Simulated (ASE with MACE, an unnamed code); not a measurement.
# Site preference of a vacancy of W in Σ5 (210)[001] symmetric tilt boundary in W with 14 % Ti, 8 of 8 solute atoms at the boundaries (56 atoms), part 2 of 3

Aim: make a vacancy of W at several sites of Σ5 (210)[001] symmetric tilt boundary in W with 14 % Ti, 8 of 8 solute atoms at the boundaries (56 atoms), relax each, and compare their energies.

unnamed code; Kohn-Sham DFT, PBE, PAW (set soft_2), plane waves.

The cell: 8 Ti and 48 W. No spin–orbit coupling is included.

So far. Step 2 (Single point at the start): The r.m.s. force at the start is 0.57 eV/Å. Step 3 (Relaxation): The relaxation converged after 16 steps, 3.17 eV below its start, with a largest force component of 0.037 eV/Å.

### 4. Single point at the relaxed geometry

The electronic structure is read at the final geometry, in a run of its own.

Contents of input.yaml:

```yaml
crystal:
  lattice:
    - [7.14182, 0.0, 0.0]
    - [0.0, 6.38784, 0.0]
    - [0.0, 0.0, 20.70258]
  atoms:
    - { symbol: Ti, position: [0.50674, 0.99987, 0.0098] }
    - { symbol: Ti, position: [0.83685, 0.25357, 0.01571] }
    - { symbol: W, position: [0.13055, 0.03176, 0.07296] }
    - { symbol: W, position: [0.43364, 0.27432, 0.10932] }
    - { symbol: W, position: [0.73298, 0.01993, 0.13681] }
    - { symbol: W, position: [0.0291, 0.27412, 0.1748] }
    [... 44 atom lines left out ...]
    - { symbol: W, position: [0.56922, 0.47666, 0.67624] }
    - { symbol: W, position: [0.86503, 0.72952, 0.63837] }
    - { symbol: W, position: [0.16929, 0.47688, 0.60945] }
    - { symbol: W, position: [0.47442, 0.71846, 0.57234] }
    - { symbol: W, position: [0.76625, 0.49119, 0.53108] }
    - { symbol: W, position: [0.10394, 0.74773, 0.50933] }
kpoints:
  mp_grid: { grid: [2, 3, 1] }
hamiltonian:
  xc: pbe
scf:
  occupations: { method: fermi_dirac, width: 0.1 }
output:
  forces: true
  stress: true
  populations: true
  dos:
    method: { smearing: { sigma: 0.08 } }
    de: 0.1
    projected:
      site_lists:
        Ti: [Ti]
        W: [W]
        lower_grain: [0, 1, 2, 3, 4, 5, 6, 7, 8, 9, 10, 11, 12, 13, 28, 29, 30, 31, 32, 33, 34, 35, 36, 37, 38, 39, 40, 41]
        upper_grain: [14, 15, 16, 17, 18, 19, 20, 21, 22, 23, 24, 25, 26, 27, 42, 43, 44, 45, 46, 47, 48, 49, 50, 51, 52, 53, 54, 55]
  eigenvalues: true
  write_density: true
  write_potential: true
  volumetric_format: npy
```

Started as:

```bash
dft run input.yaml --threads 6 --pin off --max-ram 102400MiB --backend cuda --events-out ev --progress --plain --runs-dir out
```

Numbers of over 12 decimals in the logs are rounded to 6 here.

The log of the run:

```text
[...]
GPU FFT provider: cuFFT
GPU libraries: cuBLAS 13.8.2, cuFFT 12.4.0, cuSOLVER 12.3.4
Crystal: 56 atoms, lattice volume = 944.468 Å³
Basis set: ecut = 420 eV, 18407 PW (Γ), exchange–correlation on 96×90×288 points (8 copies of the dense FFT grid, shifted against one another)
Bands: 461, of which v1, the nominal top of the filled ones, is band 384 counted from 1 (383 counted from 0)
Symmetry: 1 space group operations
[...]
k-points: 4 of 6 (time reversal used)
[...]
GPU buffer pool allocated for 311040 grid points (all kernels)
[...]
SCF iter   1: F=—  HF=-518459.697363 eV  |F-HF|=—  |Δ(HF+E_count)|=         —  Δρ=8.28e-3  dr2=9.85e0  ethr=1.77e-3  ⟨swp⟩=4.5  Hψ=6819  notcnv=0
[...]
SCF iter   8: F=-518459.428547 eV  HF=-518459.428547 eV  |F-HF|=7.42e-8  |Δ(HF+E_count)|=   8.85e-8  Δρ=1.55e-6  dr2=8.21e-8  ethr=1.30e-11  ⟨swp⟩=14.5  Hψ=12832  notcnv=0
SCF 1 converged in 8 iterations: F = -518459.428547 eV  dr2 = 8.21e-8
[...]
SCF converged after 8 iterations
Free energy (F): -518459.428547 eV
[...]
Internal energy: -518458.262970 eV  (E = F + TS)
E sigma→0 (E₀):  -518458.845758 eV
Entropy (-TS):   -1.165577 eV (-20.814 meV/atom)
Fermi energy:    19.789010 eV
[...]
--- Forces (eV/Å), atoms counted from 1 ---
  atom   1  Ti    -0.00703252     0.00079138    -0.01344836
  atom   2  Ti    -0.00595011     0.00798655     0.00214567
  atom   3  W     -0.00675219     0.00268036    -0.01467396
  atom   4  W      0.01267924     0.00014166     0.00643068
  atom   5  W      0.00700375    -0.00170903     0.00917901
  atom   6  W      0.00977200     0.00275360     0.00722593
  atom   7  W     -0.00106568    -0.00594241    -0.01128310
  atom   8  W      0.00397242    -0.00018450     0.00070044
  atom   9  W     -0.00180440     0.00613091     0.00061482
  atom  10  W     -0.00691601    -0.00205529     0.00014425
  atom  11  W     -0.00080454     0.00318785    -0.01457955
  atom  12  W     -0.00918536    -0.00114673     0.02651931
  atom  13  W      0.00476868     0.00584276    -0.00366224
  atom  14  Ti    -0.00522755     0.01452584     0.00939828
[...]
atom  55  W      0.01059217     0.00901538     0.01979419
  atom  56  W     -0.01588803     0.00655851     0.00373601
  max |Σ_I F_I| component: 7.45e-5 eV/Å
--- Stress (GPa, compression-positive) ---
       -5.844228       0.026735       0.234986
        0.026735      -5.707715       0.323536
        0.234986       0.323536      -2.297542
  P = ⅓ Tr σ = -4.6165 GPa (-46.165 kbar)
--- Band table (eV) ---
[...]
--- Löwdin populations: 56 sites ---
  site symbol       q [e]
     0     Ti     11.7924
     1     Ti     11.6859
     2      W     13.9307
[...]
55      W     13.9545
  spilling = 0.009441 (of n_electrons = 768.000000)
```

It took 8 s on 1 × NVIDIA H100 80GB HBM3 with 6 threads of AMD EPYC 7R13 (Zen 3), shared host; peak memory 1.9 GiB; 13 s of CPU time.

That memory is the host's; the program planned 17.7 GiB on the GPU.

The run gave:

| Quantity | Value |
| --- | --- |
| free energy | -518459.4285 eV |
| free energy per atom | -9258.2041 eV/atom |
| SCF cycles | 8 |
| pressure | -4.616 GPa |
| r.m.s. force component | 0.00983 eV/Å |
| longest force | 0.04048 eV/Å |
| Fermi energy | 19.79 eV |
| levels partly filled by over 2 per cent | 61 |
| spilling of the projection | 0.009441 |

### 5. Vacancy of W, site W44

The site has 9 bonded neighbours (Ti3W6) at 2.77 Å on average, in the upper grain. The change is made in the relaxed cell and the atoms are relaxed again.

Contents of input.yaml:

```yaml
crystal:
  lattice:
    - [7.14182, 0.0, 0.0]
    - [0.0, 6.38784, 0.0]
    - [0.0, 0.0, 20.70258]
  atoms:
    [... atom lines 1 to 40 left out ...]
    - { symbol: W, position: [0.13518, 0.51601, 0.40924] }
    - { symbol: W, position: [0.44952, 0.79231, 0.44945] }
    - { symbol: Ti, position: [0.15669, 0.44738, 0.95148] }
    - { symbol: W, position: [0.7677, 0.48524, 0.88492] }
    - { symbol: W, position: [0.06184, 0.72443, 0.84594] }
    - { symbol: W, position: [0.3636, 0.47573, 0.81238] }
    - { symbol: W, position: [0.668, 0.7274, 0.77819] }
    [... atom lines 48 to 55 left out ...]
kpoints:
  mp_grid: { grid: [2, 3, 1] }
hamiltonian:
  xc: pbe
scf:
  occupations: { method: fermi_dirac, width: 0.1 }
output:
  forces: true
  eigenvalues: true
relax:
  f_tol: 0.05
  max_steps: 90
```

The log of the run:

```text
[...]
GPU FFT provider: cuFFT
GPU libraries: cuBLAS 13.8.2, cuFFT 12.4.0, cuSOLVER 12.3.4
Crystal: 55 atoms, lattice volume = 944.468 Å³
Basis set: ecut = 420 eV, 18407 PW (Γ), exchange–correlation on 96×90×288 points (8 copies of the dense FFT grid, shifted against one another)
Bands: 453, of which v1, the nominal top of the filled ones, is band 377 counted from 1 (376 counted from 0)
Symmetry: 1 space group operations
[...]
k-points: 4 of 6 (time reversal used)
[...]
GPU buffer pool allocated for 311040 grid points (all kernels)
[...]
SCF iter   1: F=—  HF=-508072.253743 eV  |F-HF|=—  |Δ(HF+E_count)|=         —  Δρ=8.13e-3  dr2=5.95e0  ethr=1.77e-3  ⟨swp⟩=4.8  Hψ=6764  notcnv=0
[...]
SCF iter   6: F=-508072.050221 eV  HF=-508072.050234 eV  |F-HF|=1.34e-5  |Δ(HF+E_count)|=   6.86e-6  Δρ=1.62e-5  dr2=1.56e-5  ethr=8.29e-9  ⟨swp⟩=9.2  Hψ=6652  notcnv=0
SCF 1 converged in 6 iterations: F = -508072.050221 eV  dr2 = 1.56e-5
[...]
relax step   1: F+E_penalty+E_count = -508072.05022070 eV  Δ(F+E_penalty+E_count) = +0.000e0 eV  max|allowed force component| = 1.052e0 eV/Å  Δτ_max = 0.0000 Å  (6 SCF iters, dr2 threshold 6.25e-5 eV, accepted)
[... from here on, the SCF cycles and remarks between the steps are left out ...]
relax step   2: F+E_penalty+E_count = -508072.46911340 eV  Δ(F+E_penalty+E_count) = -4.189e-1 eV  max|allowed force component| = 7.322e-1 eV/Å  Δτ_max = 0.1948 Å  (6 SCF iters, dr2 threshold 6.92e-5 eV, accepted)
relax step   3: F+E_penalty+E_count = -508072.68399003 eV  Δ(F+E_penalty+E_count) = -2.149e-1 eV  max|allowed force component| = 4.360e-1 eV/Å  Δτ_max = 0.1680 Å  (6 SCF iters, dr2 threshold 3.35e-5 eV, accepted)
relax step   4: F+E_penalty+E_count = -508072.76020849 eV  Δ(F+E_penalty+E_count) = -7.622e-2 eV  max|allowed force component| = 2.168e-1 eV/Å  Δτ_max = 0.1122 Å  (6 SCF iters, dr2 threshold 6.74e-5 eV, accepted)
relax step   5: F+E_penalty+E_count = -508072.81752970 eV  Δ(F+E_penalty+E_count) = -5.732e-2 eV  max|allowed force component| = 1.733e-1 eV/Å  Δτ_max = 0.2000 Å  (6 SCF iters, dr2 threshold 1.16e-5 eV, accepted)
relax step   6: F+E_penalty+E_count = -508072.83821394 eV  Δ(F+E_penalty+E_count) = -2.068e-2 eV  max|allowed force component| = 8.949e-2 eV/Å  Δτ_max = 0.0389 Å  (6 SCF iters, dr2 threshold 7.43e-6 eV, accepted)
relax step   7: F+E_penalty+E_count = -508072.82539954 eV  Δ(F+E_penalty+E_count) = +1.281e-2 eV  max|allowed force component| = 1.856e-1 eV/Å  Δτ_max = 0.1711 Å  (8 SCF iters, rejected (line search))
relax step   8: F+E_penalty+E_count = -508072.84635749 eV  Δ(F+E_penalty+E_count) = -8.144e-3 eV  max|allowed force component| = 6.004e-2 eV/Å  Δτ_max = 0.0426 Å  (8 SCF iters, accepted)
relax step   9: F+E_penalty+E_count = -508072.84936147 eV  Δ(F+E_penalty+E_count) = -3.004e-3 eV  max|allowed force component| = 2.621e-2 eV/Å  Δτ_max = 0.0234 Å  (7 SCF iters, accepted)
SCF converged after 7 iterations
Free energy (F): -508072.849361 eV
[...]
Internal energy: -508071.626694 eV  (E = F + TS)
E sigma→0 (E₀):  -508072.238028 eV
Entropy (-TS):   -1.222667 eV (-22.230 meV/atom)
Fermi energy:    19.330221 eV
[...]
--- Forces (eV/Å), atoms counted from 1 ---
  atom   1  Ti     0.00221663    -0.00725481     0.01324520
  atom   2  Ti     0.00753758    -0.01122767     0.00630570
  atom   3  W      0.00395030     0.00548331    -0.00523123
  atom   4  W     -0.00183275    -0.00617367    -0.00907715
  atom   5  W      0.00584707     0.00132068    -0.01247063
  atom   6  W      0.00127371     0.01279972    -0.01166135
  atom   7  W     -0.00223513    -0.00350369     0.00244790
  atom   8  W     -0.00228159     0.00182142     0.00543015
  atom   9  W      0.00310718    -0.00173718    -0.00241604
  atom  10  W     -0.00285126     0.00837877     0.00775547
  atom  11  W     -0.01554033     0.00809306     0.01326783
  atom  12  W     -0.00048411    -0.00164329    -0.00981017
  atom  13  W      0.01580418     0.00344515     0.01430612
  atom  14  Ti     0.00045641     0.00458737     0.00257989
[...]
atom  54  W      0.01032279     0.00000505    -0.00687615
  atom  55  W      0.02345949    -0.00326170     0.00737340
  max |Σ_I F_I| component: 1.23e-4 eV/Å
--- Band table (eV) ---
[...]
--- Relaxed structure (9 steps of the walk, 8 accepted, 0 SCFs on fresh bases) ---
  F+E_penalty+E_count = -508072.84936147 eV   max|allowed force component| = 2.621e-2 eV/Å
  atoms:
    - { symbol: Ti, position: [0.509969, 1.007537, 0.0075305] }
    - { symbol: Ti, position: [0.817939, 0.275558, 0.018093] }
    - { symbol: W, position: [0.125806, 0.055380, 0.071268] }
    - { symbol: W, position: [0.428041, 0.298112, 0.101978] }
[...]
- { symbol: W, position: [0.103097, 0.741333, 0.510747] }
```

Run time: 27 s. Hardware: 1 × NVIDIA H100 80GB HBM3 with 6 threads; peak memory 1.4 GiB; 54 s of CPU time.

That memory is the host's; the program planned 17.4 GiB on the GPU.

The relaxation converged after 9 steps, 0.799 eV below its start, with a largest force component of 0.026 eV/Å.

The surroundings of the place of the removed atom, after relaxation: 12 atoms, nearest first, with positions taken from that point. Atoms keep their numbers of the cell before the removal, where the removed atom was number 44.

```csv
atom,x,y,z,distance (Å)
Ti29,0.33,-1.02,1.59,1.92
W19,-0.62,1.42,-1.92,2.46
W47,-0.62,-1.70,-1.90,2.62
W17,2.22,1.39,-0.35,2.64
W15,-2.20,1.15,0.95,2.66
Ti1,0.35,1.77,2.03,2.72
W45,2.28,-1.68,-0.45,2.87
W48,1.52,-0.12,-2.60,3.01
W46,-2.76,-0.18,-1.24,3.03
W16,0.10,3.11,0.00,3.11
Ti43,-2.19,-2.13,0.96,3.20
W16,0.10,-3.28,0.00,3.28
```

The largest move is 0.63 Å, by Ti29.

### 6. Vacancy of W, site W36

The site has 8 bonded neighbours (W8) at 2.77 Å on average, in the lower grain. 

Input and log are left out; they have the form of those shown for this kind of step.

It took 24 s on 1 × NVIDIA H100 80GB HBM3 with 6 threads of AMD EPYC 7R13 (Zen 3), shared host; peak memory 1.4 GiB.

That memory is the host's; the program planned 17.4 GiB on the GPU.

The relaxation converged after 9 steps, 0.243 eV below its start, with a largest force component of 0.032 eV/Å.

The surroundings of the place of the removed atom, after relaxation: 14 atoms, nearest first, with positions taken from that point. Atoms keep their numbers of the cell before the removal, where the removed atom was number 36.

```csv
atom,x,y,z,distance (Å)
W39,-0.78,-1.57,1.97,2.63
W9,2.01,1.57,0.67,2.63
W11,-0.77,1.59,1.98,2.65
W37,2.01,-1.61,0.67,2.66
W5,0.64,1.54,-2.21,2.77
W33,0.67,-1.57,-2.22,2.80
W7,-2.20,1.58,-0.75,2.81
W35,-2.20,-1.58,-0.76,2.82
W34,2.73,-0.01,-1.42,3.08
W32,-1.50,-0.01,-2.76,3.14
W8,-0.05,3.18,-0.06,3.18
W8,-0.05,-3.20,-0.06,3.21
W38,-2.95,0.01,1.35,3.25
Ti40,1.31,-0.09,3.05,3.32
```

The largest move is 0.24 Å, by W42.

### 7. Vacancy of W, site W38

The site has 8 bonded neighbours (W8) at 2.75 Å on average, in the lower grain. 

Input and log are left out; they have the form of those shown for this kind of step.

Elapsed: 22 s, on 1 × NVIDIA H100 80GB HBM3 with 6 threads of AMD EPYC 7R13 (Zen 3), shared host; peak memory 1.4 GiB; 39 s of CPU time.

That memory is the host's; the program planned 17.4 GiB on the GPU.

The relaxation converged after 8 steps, 0.245 eV below its start, with a largest force component of 0.038 eV/Å.

### 8. Vacancy of W, site W27

The site has 7 bonded neighbours (TiW6) at 2.86 Å on average, in the upper grain. 

Input and log are left out; they have the form of those shown for this kind of step.

The job ended after 20 s (1 × NVIDIA H100 80GB HBM3 with 6 threads of AMD EPYC 7R13 (Zen 3), shared host; peak memory 1.4 GiB; 41 s of CPU time).

That memory is the host's; the program planned 17.4 GiB on the GPU.

The relaxation converged after 8 steps, 0.274 eV below its start, with a largest force component of 0.046 eV/Å.

The surroundings of the place of the removed atom, after relaxation: 11 atoms, nearest first, with positions taken from that point. Atoms keep their numbers of the cell before the removal, where the removed atom was number 27.

```
atom      x      y      z  distance (Å)
Ti28   1.77   1.36  -0.43          2.27
 W26  -1.88   1.44   0.95          2.55
 W54  -1.98  -1.76   0.89          2.79
 W52   0.84  -1.64   2.21          2.88
 W24   0.85   1.55   2.27          2.88
 W56   2.47  -1.58  -0.42          2.96
 W42  -2.31  -1.18  -1.63          3.07
 W55   0.08  -3.09   0.04          3.09
Ti40   0.39  -1.37  -2.88          3.22
 W23  -1.26  -0.10   3.01          3.27
 W55   0.08   3.29   0.04          3.30
```

The largest move is 0.53 Å, by Ti28.

### 9. Vacancy of W, site W52

The site has 9 bonded neighbours (W9) at 2.83 Å on average, in the upper grain. 

Input and log are left out; they have the form of those shown for this kind of step.

The job ended after 18 s (1 × NVIDIA H100 80GB HBM3 with 6 threads of AMD EPYC 7R13 (Zen 3), shared host; peak memory 1.4 GiB; 41 s of CPU time).

That memory is the host's; the program planned 17.4 GiB on the GPU.

The relaxation converged after 8 steps, 0.197 eV below its start, with a largest force component of 0.023 eV/Å.

(Continued in part 3 of 3.)

[Logs are printed without paths, hosts, clocks, repeated set-up lines and the standing remarks that a program may print on its own settings, such as how far it seeks lower states.]

[Hosts, paths, dates, database ids (printed as entryN), source tags and the programs' standing remarks are cut or masked in the printed files.]
